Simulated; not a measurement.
**What other settings do to the phonons of SrLiCO3F (built on the sites of a database entry of RbSrCO3F)**

Which inputs matter for the phonons of SrLiCO3F (built on the sites of a database entry of RbSrCO3F), and which break the run?

Calculated with an electronic-structure code; DFT LDA, scalar-relativistic, plane waves, PAW.

The structure was built from a prototype and need not be the compound's stable phase.

**1. The starting structure**

The structure is hexagonal, space group P-6m2 (No. 187). The conventional cell has a = 5.070 Å, b = 5.070 Å, c = 4.483 Å, α = 90.00°, β = 90.00°, γ = 120.00°. Li has 6 O at 2.78 Å nearest. Sr has 2 F at 2.24 Å and 6 O at 2.54 Å nearest. C has 3 O at 1.29 Å nearest. Nearest to O lie 1 C at 1.29 Å and 2 Sr at 2.54 Å. F has 2 Sr at 2.24 Å nearest. Farther neighbours and most contacts between anions are not listed.

Structure file:

```cif
data_structure
_symmetry_space_group_name_H-M 'P-6m2'
_symmetry_Int_Tables_number 187
_cell_length_a 5.0696
_cell_length_b 5.0696
_cell_length_c 4.4826
_cell_angle_alpha 90.000
_cell_angle_beta 90.000
_cell_angle_gamma 120.000
_cell_volume 99.77
loop_
_atom_site_label
_atom_site_type_symbol
_atom_site_symmetry_multiplicity
_atom_site_Wyckoff_symbol
_atom_site_fract_x
_atom_site_fract_y
_atom_site_fract_z
_atom_site_occupancy
Li1 Li 1 c 0.33333 0.66667 0.00000 1
Sr1 Sr 1 f 0.66667 0.33333 0.50000 1
C1 C 1 b 0.00000 0.00000 0.50000 1
O1 O 3 k 0.14658 0.29316 0.50000 1
F1 F 1 e 0.66667 0.33333 0.00000 1
```

**2. Modes at Γ**

The cell comes from relaxations at this level that are not shown. The zone centre comes first: it holds the modes that light can see, as far as symmetry allows. The response to a homogeneous field gives the Born charges and the dielectric tensor.

input.yaml reads:

```yaml
crystal:
  lattice:
    - [5.0695735358, 0.0, 0.0]
    - [-2.5347867679, 4.3903794684, 0.0]
    - [0.0, 0.0, 4.482625027]
  atoms:
    - { symbol: Li, position: [0.3333333333, 0.6666666667, 0.0] }
    - { symbol: Sr, position: [0.6666666667, 0.3333333333, 0.5] }
    - { symbol: C, position: [0.0, 0.0, 0.5] }
    - { symbol: O, position: [0.1465790464, 0.2931580929, 0.5] }
    - { symbol: O, position: [0.1465790464, 0.8534209536, 0.5] }
    - { symbol: O, position: [0.7068419071, 0.8534209536, 0.5] }
    - { symbol: F, position: [0.6666666667, 0.3333333333, 0.0] }
kpoints:
  mp_grid: { grid: [6, 6, 4] }
hamiltonian:
  xc: lda
scf:
  occupations: { method: fixed }
output:
  eigenvalues: true
phonons:
  method: dfpt
  dielectric: true
  rigid_motions: translations
```

On the command line:

```bash
> dft run input.yaml --threads 8 --pin off --max-ram 14336MiB --backend cpu --events-out ev --progress --plain --runs-dir out
```

Numbers of over 12 decimals in the logs are rounded to 6 here.

The log of the run:

```text
Engine: dft, aarch64-unknown-linux-gnu
Pseudopotentials: kind: paw
Pseudopotential: Li, paw, valence charge 3, recommended cutoff 420 eV (normal), Li.paw
Pseudopotential: Sr, paw, valence charge 10, recommended cutoff 420 eV (normal), Sr.paw
Pseudopotential: C, paw, valence charge 4, recommended cutoff 420 eV (normal), C.paw
Pseudopotential: O, paw, valence charge 6, recommended cutoff 420 eV (normal), O.paw
Pseudopotential: F, paw, valence charge 7, recommended cutoff 420 eV (normal), F.paw
Functional definition: SPW92
  exchange = slater_x
  correlation = pw_c
Crystal: 7 atoms, lattice volume = 99.771 Å³
Basis set: ecut = 420 eV, 1977 PW (Γ), exchange–correlation on 72×72×60 points (8 copies of the dense FFT grid, shifted against one another)
Bands: 28, of which v1, the nominal top of the filled ones, is band 21 counted from 1 (20 counted from 0)
Symmetry: 12 space group operations
k-points: 76 of 144 (irreducible under 1 space group operation, time reversal used)
Non-local potential: Li, projectors of the file, l = 0: 3, l = 1: 2, l = 2: 1
Non-local potential: Sr, projectors of the file, l = 0: 3, l = 1: 2, l = 2: 2
Non-local potential: C, projectors of the file, l = 0: 2, l = 1: 2, l = 2: 1
Non-local potential: O, projectors of the file, l = 0: 2, l = 1: 2, l = 2: 1
Non-local potential: F, projectors of the file, l = 0: 2, l = 1: 2, l = 2: 1
PAW form: soft (Blöchl's): semilocal exchange-correlation on the pseudo side does not see the compensation charge
PAW frozen core: Sr, regenerated for the run's functional, and the local potential with it (the file was generated under x = pbe(κ = 0.804, μ = 0.219515), c = pbe(β = 0.066725))
PAW frozen core: C, regenerated for the run's functional, and the local potential with it (the file was generated under x = pbe(κ = 0.804, μ = 0.219515), c = pbe(β = 0.066725))
PAW frozen core: O, regenerated for the run's functional, and the local potential with it (the file was generated under x = pbe(κ = 0.804, μ = 0.219515), c = pbe(β = 0.066725))
PAW frozen core: F, regenerated for the run's functional, and the local potential with it (the file was generated under x = pbe(κ = 0.804, μ = 0.219515), c = pbe(β = 0.066725))
PAW one-centre angular grid: Li, 110 points (default); XC on 64 Gauss nodes
PAW one-centre angular grid: Sr, 110 points (default); XC on 64 Gauss nodes
PAW one-centre angular grid: C, 110 points (default); XC on 64 Gauss nodes
PAW one-centre angular grid: O, 110 points (default); XC on 64 Gauss nodes
PAW one-centre angular grid: F, 110 points (default); XC on 64 Gauss nodes
Initial density: superposition of atomic densities (neutral atoms: chi_scale 0, normalization atom), corrected by the library's trained network
Initial wavefunctions: pseudopotential atomic-orbital guess
Functional: x = slater, c = lda
SCF iter   1: F=—  HF=-6354.100832 eV  |F-HF|=—  |Δ(HF+E_count)|=         —  Δρ=1.32e-2  dr2=1.47e-1  ethr=1.77e-3  ⟨swp⟩=5.2  Hψ=9560  notcnv=0  defer=275
preconditioner: auto → Resta (q_TF=auto, 2.362 Å⁻¹)  ε∞=3.2  [insulator: Δε(μ)=3.224 eV  Ē_g=15.511 eV  n_scr=20 (ndim 8)  ℏωp=22.9 eV  f_vac=0.185  ε∞_Penn≈3.2]
SCF iter   2: F=—  HF=-6354.058301 eV  |F-HF|=—  |Δ(HF+E_count)|=   4.25e-2  Δρ=4.38e-3  dr2=1.04e-2  ethr=3.49e-4  ⟨swp⟩=2.0  Hψ=4269  notcnv=0  defer=375
SCF iter   3: F=—  HF=-6354.055241 eV  |F-HF|=—  |Δ(HF+E_count)|=   3.06e-3  Δρ=1.73e-3  dr2=2.77e-3  ethr=2.48e-5  ⟨swp⟩=2.0  Hψ=3523  notcnv=0  defer=380
SCF iter   4: F=—  HF=-6354.054512 eV  |F-HF|=—  |Δ(HF+E_count)|=   7.29e-4  Δρ=5.26e-4  dr2=2.18e-4  ethr=6.60e-6  ⟨swp⟩=2.0  Hψ=3751  notcnv=0  defer=380
SCF iter   5: F=—  HF=-6354.054491 eV  |F-HF|=—  |Δ(HF+E_count)|=   2.15e-5  Δρ=2.03e-4  dr2=4.57e-5  ethr=5.19e-7  ⟨swp⟩=2.0  Hψ=3024  notcnv=0  defer=308
SCF iter   6: F=—  HF=-6354.054482 eV  |F-HF|=—  |Δ(HF+E_count)|=   8.19e-6  Δρ=5.93e-5  dr2=5.04e-6  ethr=1.09e-7  ⟨swp⟩=2.0  Hψ=2932  notcnv=0  defer=172
SCF iter   7: F=—  HF=-6354.054484 eV  |F-HF|=—  |Δ(HF+E_count)|=   1.18e-6  Δρ=1.43e-5  dr2=2.86e-7  ethr=1.20e-8  ⟨swp⟩=2.3  Hψ=3564  notcnv=0  defer=137
SCF iter   8: F=—  HF=-6354.054484 eV  |F-HF|=—  |Δ(HF+E_count)|=   1.17e-7  Δρ=2.76e-6  dr2=7.90e-9  ethr=6.80e-10  ⟨swp⟩=2.3  Hψ=3222  notcnv=0  defer=128
SCF iter   9: F=—  HF=-6354.054484 eV  |F-HF|=—  |Δ(HF+E_count)|=   9.84e-9  Δρ=6.90e-7  dr2=3.80e-10  ethr=1.88e-11  ⟨swp⟩=2.3  Hψ=3183  notcnv=0  defer=128
SCF iter  10: F=-6354.054484 eV  HF=-6354.054484 eV  |F-HF|=9.09e-12  |Δ(HF+E_count)|=  1.51e-10  Δρ=1.05e-7  dr2=2.31e-11  ethr=1.00e-12  ⟨swp⟩=16.8  Hψ=16459  notcnv=0
SCF 1 converged in 10 iterations: F = -6354.054484 eV  dr2 = 2.31e-11
  greatest PAW one-centre occupation: 0.999 electrons in one spin orbital (limit 2), on the Li atom at site 0 (counted from 0), in its partial waves of l = 0
DFPT response loops at Γ: preconditioner auto → none (the input reference at scf.mixing.eps_inf says where Resta's filter doesn't serve); β = 0.50; Broyden in place of MSR1
── the response to a field inside a basis, on 6×6×4 k-points: an SCF that follows is theirs, and a resumed run solves both again ──
Bands: 22, of which v1, the nominal top of the filled ones, is band 21 counted from 1 (20 counted from 0)
k-points: 24 of 144 (irreducible under 4 space group operations, time reversal used)
Initial density: handed on by an earlier stage of this run
Initial wavefunctions: pseudopotential atomic-orbital guess (no wavefunctions were taken with the density)
Eigensolver: Dense (24 Hₖ)
SCF iter   1: F=—  HF=-6354.054435 eV  |F-HF|=—  |Δ(HF+E_count)|=         —  Δρ=5.65e-4  dr2=6.37e-5  ethr=1.00e-1
preconditioner: auto → Resta (q_TF=auto, 2.362 Å⁻¹)  ε∞=4.0  [insulator: Δε(μ)=3.703 eV  Ē_g=13.245 eV  n_scr=20 (ndim 8)  ℏωp=22.9 eV  f_vac=0.172  ε∞_Penn≈4.0]
SCF iter   2: F=—  HF=-6354.054409 eV  |F-HF|=—  |Δ(HF+E_count)|=   2.61e-5  Δρ=2.27e-4  dr2=1.74e-5  ethr=1.52e-7
SCF iter   3: F=—  HF=-6354.054404 eV  |F-HF|=—  |Δ(HF+E_count)|=   4.72e-6  Δρ=1.03e-4  dr2=2.31e-6  ethr=4.15e-8
SCF iter   4: F=—  HF=-6354.054404 eV  |F-HF|=—  |Δ(HF+E_count)|=   8.96e-7  Δρ=1.26e-5  dr2=1.08e-7  ethr=5.51e-9
SCF iter   5: F=-6354.054404 eV  HF=-6354.054404 eV  |F-HF|=1.09e-8  |Δ(HF+E_count)|=   2.42e-8  Δρ=5.09e-6  dr2=1.61e-8  ethr=2.56e-10
SCF 1 converged in 5 iterations: F = -6354.054404 eV  dr2 = 1.61e-8
DFPT response loops at Γ: mixed as the last ones told, above
SCF converged after 10 iterations
Free energy (F): -6354.054484 eV
Harris-Foulkes:  -6354.054484 eV  (|F-HF|=9.09e-12)
Internal energy: -6354.054484 eV  (E = F + TS)
E sigma→0 (E₀):  -6354.054484 eV
Fermi energy:    3.025433 eV
--- Per-component energies (eV) ---
  E_band       = -345.646741
  E_kinetic    = 1091.645214
  E_local      = -3252.204092  (includes V_loc(G=0)·N_el)
  E_nonlocal   = 428.214411
  E_hartree    = 1121.911882
  E_xc         = -525.500181
  E_vxc        = -615.778516  (∫ρ·V_xc dr)
  E_paw        = -3337.557161  (= ΣΔE_a)
  E_vpaw       = -241.357046  (= ΣTr[D̂ρ^β])
  E_aug_tail   = 0.009627  (compensation charges beyond the density's cutoff)
  E_ewald      = -1881.335167
  E_core_change = 0.760984  (= ΣΔE_core)
  E_smearing   = -0.000000  (= −TS)
  E_closure    = -0.000000  (closes the sum)
  Σ components = -6354.054484   (vs F -6354.054484, Δ=0.00e0)
--- Band table (eV; the first three rows and the last of 76) ---
  k-point 0: bands = [... 17 lower, 1.6187, 1.8579, 1.8579, 3.0209, 6.4565, 8.0665, 10.2833, 10.2833, ... 3 higher]
  k-point 1: bands = [... 17 lower, 1.5324, 1.8602, 1.8602, 3.0230, 6.9418, 8.2348, 10.3097, 10.3097, ... 3 higher]
  k-point 2: bands = [... 17 lower, 1.4508, 1.8621, 1.8621, 3.0254, 7.1930, 9.3173, 10.0295, 10.4046, ... 3 higher]
  k-point 75: bands = [... 17 lower, 1.1834, 1.5540, 1.5763, 2.4047, 8.4258, 9.5327, 9.7816, 10.4553, ... 3 higher]
--- Phonons (Γ-DFPT): 11 representative perturbations + reference, on 76 of 144 k-points (Σ response iterations 39) ---
  k mesh reduced under 1 symmetry operation, with k and −k counted as one. Each operation leaves every solved perturbation unchanged. A smaller set is not considered because the run solves the response to a homogeneous field
  ASR residual: 5.718e-5 → 0.000e0 eV/Å²; symmetrization residual: 1.741e-6 eV/Å²
  ASR residual per site (eV/Å²): 1.64e-5 5.72e-5 3.62e-5 1.95e-5 1.57e-5 1.57e-5 5.05e-5
  Γ frequencies (cm⁻¹): -280.09 -178.74 -178.74 -78.07 -78.07 0.00 0.00 0.00 107.41 107.41 148.73 232.70 232.70 276.72 479.86 695.78 695.78 852.73 1066.84 1435.29 1435.29
  ε∞ (high-frequency dielectric tensor):
        2.534927     0.000000     0.000000
        0.000000     2.534927     0.000000
        0.000000     0.000000     2.124647
  softest optical mode at Γ: -280.09 cm⁻¹; the repairs (sum rule, projections) moved no ω² at Γ by more than (1.50 cm⁻¹)²
  Born effective charges Z* (e; rows j = field, columns β = displacement):
    site 0:
         1.26963   -0.00000    0.00000
         0.00000    1.26963    0.00000
         0.00000    0.00000    1.32509
    site 1:
         2.35516   -0.00000    0.00000
         0.00000    2.35516    0.00000
         0.00000    0.00000    2.35425
    site 2:
         2.90022   -0.00000    0.00000
         0.00000    2.90022    0.00000
         0.00000    0.00000    0.10982
    site 3:
        -1.47755   -0.00000    0.00000
         0.00000   -2.29486    0.00000
         0.00000    0.00000   -0.62062
    site 4:
        -2.09053    0.35391    0.00000
         0.35391   -1.68188    0.00000
         0.00000    0.00000   -0.62062
    site 5:
        -2.09053   -0.35391    0.00000
        -0.35391   -1.68188    0.00000
         0.00000    0.00000   -0.62062
    site 6:
        -0.86640   -0.00000    0.00000
         0.00000   -0.86640    0.00000
         0.00000    0.00000   -1.92729
  Z* charge neutrality: 1.130e-2 e pre-enforcement
  solved inside a basis spanned on kpoints, on 6×6×4 k-points, its susceptibility summed on 8×8×6: ε∞ is read to err by 6.3e-3, Z* by 1.7e-2 e (field_mesh: kpoints solves on kpoints); Z* is corrected for what the basis lacks
  optical modes at Γ without the LO–TO term, one row a degenerate level:
      ω (cm⁻¹)  modes    IR ((D/Å)²/amu)
       -280.09      1             7.0111
       -178.74      2            13.3538
        -78.07      2             0.0000
        107.41      2             3.2398
        148.73      1             0.0020
        232.70      2             7.1851
        276.72      1             0.0000
        479.86      1             5.9412
        695.78      2             1.8538
        852.73      1             0.5422
       1066.84      1             0.0000
       1435.29      2            54.3690
  optical modes at Γ + LO–TO along q̂ = [1.0000, 0.0000, 0.0000]:
      ω (cm⁻¹)  modes    IR ((D/Å)²/amu)
       -280.09      1             7.0111
       -178.74      1             6.6769
        -87.93      1             0.8421
        -78.07      2             0.0000
[...]
optical modes at Γ + LO–TO along q̂ = [0.0000, 1.0000, 0.0000]:
      ω (cm⁻¹)  modes    IR ((D/Å)²/amu)
[...]
optical modes at Γ + LO–TO along q̂ = [0.0000, 0.0000, 1.0000]:
      ω (cm⁻¹)  modes    IR ((D/Å)²/amu)
       -178.74      2            13.3538
       -147.61      1             4.3343
        -78.07      2             0.0000
        107.41      2             3.2398
        148.84      1             0.0056
        232.70      2             7.1851
        276.72      1             0.0000
        549.99      1             8.3000
        695.78      2             1.8538
        856.74      1             0.8565
       1066.84      1             0.0000
       1435.29      2            54.3690
```

Wall time 40 s (8 threads of Arm Neoverse V2, shared host); peak memory 1.2 GiB; 4.8 min of CPU time.

A gap read on the k-mesh alone can miss the band edges.

This step gave:

| Item | Value |
| --- | --- |
| gap on the k-mesh | 3.431 eV |
| volume per atom | 14.25 Å³ |
| sum-rule residual before enforcement | 5.72e-5 eV/Å² |
| miss of the charge sum rule | 0.01130 e |
| estimated error of the dielectric tensor | 0.006329 |
| estimated error of the Born charges | 0.01658 e |
| point group | -6m2 |
| highest optical mode at the zone centre (no LO-TO term) | 1435 cm⁻¹ |
| lowest optical zone-centre mode | -280.1 cm⁻¹ |
| mean high-frequency dielectric constant | 2.398 |
| largest Born charge (third of the trace) | 2.355 e |
| top of the zone-centre spectrum with the field | 1517 cm⁻¹ |

Without the LO-TO term. Patterns of degenerate modes are one choice out of their space. Modes at Γ, with each element's share of the kinetic energy (negative means imaginary):

```csv
mode,frequency (cm⁻¹),symmetry,Li %,Sr %,C %,O %,F %
1,-280.1,A2'',82,1,4,14,0
2,-178.7,E',50,1,0,0,49
3,-178.7,E',50,1,0,0,49
4,-78.1,E'',0,0,0,100,0
5,-78.1,E'',0,0,0,100,0
6,0.0,acoustic,4,50,7,28,11
7,0.0,acoustic,4,50,7,28,11
8,0.0,acoustic,4,50,7,28,11
9,107.4,E',45,7,1,7,40
10,107.4,E',45,7,1,7,40
11,148.7,A2'',14,33,10,37,5
12,232.7,E',1,41,12,46,0
13,232.7,E',1,41,12,46,0
14,276.7,A2',0,0,0,100,0
15,479.9,A2'',0,16,0,0,84
16,695.8,E',0,0,6,94,0
17,695.8,E',0,0,6,94,0
18,852.7,A2'',0,0,79,21,0
19,1066.8,A1',0,0,0,100,0
20,1435.3,E',0,0,74,26,0
21,1435.3,E',0,0,74,26,0
```

Displacements in mode 1 (-280.1 cm⁻¹), the largest set to 1:
```
Li1  0.00  0.00  1.00
Sr2  0.00  0.00  0.02
C3   0.00  0.00 -0.17
O4   0.00  0.00 -0.16
O5   0.00  0.00 -0.16
O6   0.00  0.00 -0.16
F7   0.00  0.00  0.02
```

Displacements in mode 14 (276.7 cm⁻¹), the largest set to 1:
```
Li1  0.00  0.00  0.00
Sr2  0.00  0.00  0.00
C3   0.00  0.00  0.00
O4   1.00  0.00  0.00
O5  -0.50 -0.87  0.00
O6  -0.50  0.87  0.00
F7   0.00  0.00  0.00
```

Before it was imposed, the acoustic sum rule was missed by 5.7e-5 eV/Å² and the charge sum rule by 0.011 e. Small misses are needed for a sound result but don't prove that mesh and cutoff are converged. The lowest optical mode is imaginary, 280.1i cm⁻¹, so the energy falls along it.

(Continued in part 2 of 2.)

[Logs are printed without paths, hosts, clocks, repeated set-up lines and the standing remarks that a program may print on its own settings, such as how far it seeks lower states.]

[Hosts, paths, dates, database ids (printed as entryN), source tags and the programs' standing remarks are cut or masked in the printed files.]
